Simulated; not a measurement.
**Magnetic state of MnBr2 monolayer from several starts**

Aim: find out whether MnBr2 monolayer carries moments, and which collinear order costs least.

Program: an electronic-structure code. Level of theory: PBE with U = 3.2 eV on Mn d; plane-wave spin-polarised DFT, collinear, PAW, self-consistent single point; PAW set soft_1. Results are calculated unless marked as measured.

This is a report of a sequence of runs, with most program output left out.

## 1. The structure

The cell holds 3 atoms: 1 Mn and 2 Br. Its edges and angles: a = 3.820 Å, b = 3.820 Å, c = 18.095 Å, α = 90.0°, β = 90.0°, γ = 120.0°. It derives from MnBr2. one layer cut from the bulk crystal, unrelaxed, 15 A of vacuum. Vacuum lies along c.

## 2. Order 1, typed as ferro +

The density is converged from the given moments; the state reached depends on that start.

All moments start parallel, the simplest order.

input.yaml reads:

```yaml
crystal:
  lattice:
    - [3.82, 0.0, 0.0]
    - [-1.91, 3.308217, 0.0]
    - [0.0, 0.0, 18.095]
  atoms:
    - { symbol: Mn, position: [0.0, 0.0, 0.5], spin: 4.5 }
    - { symbol: Br, position: [0.666667, 0.333333, 0.585521] }
    - { symbol: Br, position: [0.333333, 0.666667, 0.414479] }
magnetization:
  spin_polarized: true
kpoints:
  mp_grid: { grid: [10, 10, 1] }
hamiltonian:
  xc: pbe
  hubbard: { sites: [{ species: Mn, l: d, u_eff: 3.2 }] }
  pseudopotentials: { kind: paw, paw: { folder: soft_1 } }
scf:
  occupations: { method: fermi_dirac, width: 0.05 }
checkpoint:
  write: ground.run
  compress: false
  write_wavefunctions: false
  write_every: 100000
```

Command:

```bash
> dft run input.yaml --threads 4 --pin off --max-ram 8192MiB --backend cpu --events-out ev --progress --plain --runs-dir out
```

Run time: 2.3 s. Hardware: 4 threads of Arm Neoverse V2, shared host; peak memory 0.55 GiB.

Site moment by atom:

| atom | site moment (μB) |
| --- | --- |
| Mn1 | 4.53 |
| Br2 | 0.07 |
| Br3 | 0.07 |

The run ends ferromagnetic, with moments up to 4.53 μB.

## 3. Start 2: antiferro q=(0,1/2,0) +−

Wavevectors q are in fractions of the reciprocal vectors of the first cell as typed.

Opposed moments come next; the k mesh has the same density, so that energies compare.

To compare like with like, the orbital state of the lowest run so far is carried over.

The cell is doubled to 6 atoms to hold this order.

input.yaml reads:

```yaml
crystal:
  lattice:
    - [3.82, 0.0, 0.0]
    - [-3.82, 6.616434, 0.0]
    - [0.0, 0.0, 18.095]
  atoms:
    - { symbol: Mn, position: [0.0, 0.0, 0.5], spin: 4.5 }
    - { symbol: Mn, position: [0.0, 0.5, 0.5], spin: -4.5 }
    - { symbol: Br, position: [0.666667, 0.1666665, 0.585521] }
    - { symbol: Br, position: [0.666667, 0.6666665, 0.585521] }
    - { symbol: Br, position: [0.333333, 0.3333335, 0.414479] }
    - { symbol: Br, position: [0.333333, 0.8333335, 0.414479] }
magnetization:
  spin_polarized: true
kpoints:
  mp_grid: { grid: [10, 5, 1] }
hamiltonian:
  xc: pbe
  hubbard:
    occupation_matrices:
      a0_more:
        matrix:
          - [0.998, 0.0, 0.0, 0.0, 0.0]
          - [0.0, 0.9976, 0.0, 0.0, 0.0003]
          - [0.0, 0.0, 0.9976, 0.0003, 0.0]
          - [0.0, 0.0, 0.0003, 0.9978, 0.0]
          - [0.0, 0.0003, 0.0, 0.0, 0.9978]
      a0_less:
        matrix:
          - [0.0208, 0.0, 0.0, 0.0, 0.0]
          - [0.0, 0.0778, 0.0, 0.0, -0.041]
          - [0.0, 0.0, 0.0778, -0.041, 0.0]
          - [0.0, 0.0, -0.041, 0.0516, 0.0]
          - [0.0, -0.041, 0.0, 0.0, 0.0516]
    sites:
      - { site: 0, l: d, u_eff: 3.2, starting_ns: [{ spin: up, occupation_matrix: a0_more }, { spin: down, occupation_matrix: a0_less }] }
      - { site: 1, l: d, u_eff: 3.2, starting_ns: [{ spin: up, occupation_matrix: a0_less }, { spin: down, occupation_matrix: a0_more }] }
  pseudopotentials: { kind: paw, paw: { folder: soft_1 } }
scf:
  occupations: { method: fermi_dirac, width: 0.05 }
  lower_state_search: "off"
checkpoint:
  write: ground.run
  compress: false
  write_wavefunctions: false
  write_every: 100000
```

Wall time 8.7 s (4 threads); peak memory 1.2 GiB.

Site moment by atom:

| atom | site moment (μB) |
| --- | --- |
| Mn1 | 4.52 |
| Mn2 | -4.52 |
| Br3 | 0.02 |
| Br4 | -0.02 |
| Br5 | -0.02 |
| Br6 | 0.02 |

The run ends antiferromagnetic, with moments up to 4.52 μB, 1.05 meV an atom below the first run in free energy.

## 4. Run 3 (ferro +)

A self-consistent run from these starting moments shows which magnetic state they lead to.

The same order again, its shells started from the orbital state of the lowest run.

input.yaml reads:

```yaml
crystal:
  lattice:
    - [3.82, 0.0, 0.0]
    - [-1.91, 3.308217, 0.0]
    - [0.0, 0.0, 18.095]
  atoms:
    - { symbol: Mn, position: [0.0, 0.0, 0.5], spin: 4.5 }
    - { symbol: Br, position: [0.666667, 0.333333, 0.585521] }
    - { symbol: Br, position: [0.333333, 0.666667, 0.414479] }
magnetization:
  spin_polarized: true
kpoints:
  mp_grid: { grid: [10, 10, 1] }
hamiltonian:
  xc: pbe
  hubbard:
    occupation_matrices:
      a0_more:
        matrix:
          - [0.998, 0.0, -0.0001, 0.0001, 0.0]
          - [0.0, 0.9971, 0.0, 0.0, 0.0003]
          - [-0.0001, 0.0, 0.9974, 0.0003, 0.0]
          - [0.0001, 0.0, 0.0003, 0.9978, 0.0]
          - [0.0, 0.0003, 0.0, 0.0, 0.9979]
      a0_less:
        matrix:
          - [0.0218, 0.0, 0.0007, 0.0, 0.0]
          - [0.0, 0.0803, 0.0, 0.0, -0.0407]
          - [0.0007, 0.0, 0.0781, -0.0405, 0.0]
          - [0.0, 0.0, -0.0405, 0.0512, 0.0]
          - [0.0, -0.0407, 0.0, 0.0, 0.0513]
    sites:
      - { site: 0, l: d, u_eff: 3.2, starting_ns: [{ spin: up, occupation_matrix: a0_more }, { spin: down, occupation_matrix: a0_less }] }
  pseudopotentials: { kind: paw, paw: { folder: soft_1 } }
scf:
  occupations: { method: fermi_dirac, width: 0.05 }
  lower_state_search: "off"
checkpoint:
  write: ground.run
  compress: false
  write_wavefunctions: false
  write_every: 100000
```

It took 4.5 s on 4 threads; peak memory 0.64 GiB; 17 s of CPU time.

Site moment by atom:

| atom | site moment (μB) |
| --- | --- |
| Mn1 | 4.53 |
| Br2 | 0.07 |
| Br3 | 0.07 |

The run ends ferromagnetic, with moments up to 4.53 μB.

It ends on the same state as the earlier run of this order.

## 5. Ranking

Lowest of the starts tried; no proof of the ground state. Ranking, by row:

| typed order | final state | order kept | energy over the lowest (meV an atom) | energy (meV a magnetic atom) | largest moment (μB) | net moment (μB a cell) | atoms |
| --- | --- | --- | --- | --- | --- | --- | --- |
| antiferro q=(0,1/2,0) +- | antiferromagnetic | yes | 0 | 0 | 4.524 | 0 | 6 |
| ferro + | ferromagnetic | yes | 1.049 | 3.146 | 4.533 | 5 | 3 |

## 6. Summary of results

```json
{
  "lowest state found": "antiferromagnetic (typed antiferro q=(0,1/2,0) +−)",
  "largest site moment in that state": "4.52 μB",
  "net moment a cell in that state": "0 μB",
  "next state": "ferromagnetic, 3.15 meV a magnetic atom higher"
}
```

In words: Of the runs that finished, the antiferromagnetic state from the start «antiferro q=(0,1/2,0) +−» lies lowest, with moments up to 4.52 μB, 3.1 meV a magnetic atom below the next, a ferromagnetic state. The moments on Mn change by no more than 1 % between the orders, so they keep their size. A coupling run on the lowest state with moments reads a negative rotation (-2.5 meV a cell at q = (0.36, -0.43, 0.00) of its cell, a point of a coarse mesh), so another order, collinear or not, may lie lower; for orders in the ranking the self-consistent energies outweigh this reading.

**Limits.** Only 2 distinct collinear end states were compared; further patterns, canted and longer-period orders are not in the ranking. The program's own search for lower states was off in the run that this rests on.

[Logs and program files are shortened in this print: banners, set-up blocks, solver, clock and traceback lines can be left out without a mark of their own.]

[Logs are printed without paths, hosts, clocks, repeated set-up lines and the standing remarks that a program may print on its own settings, such as how far it seeks lower states.]

[Hosts, paths, dates, database ids (printed as entryN), source tags and the programs' standing remarks are cut or masked in the printed files.]

[Where a cell is said to come from a database of computed structures, the database is the Materials Project.]
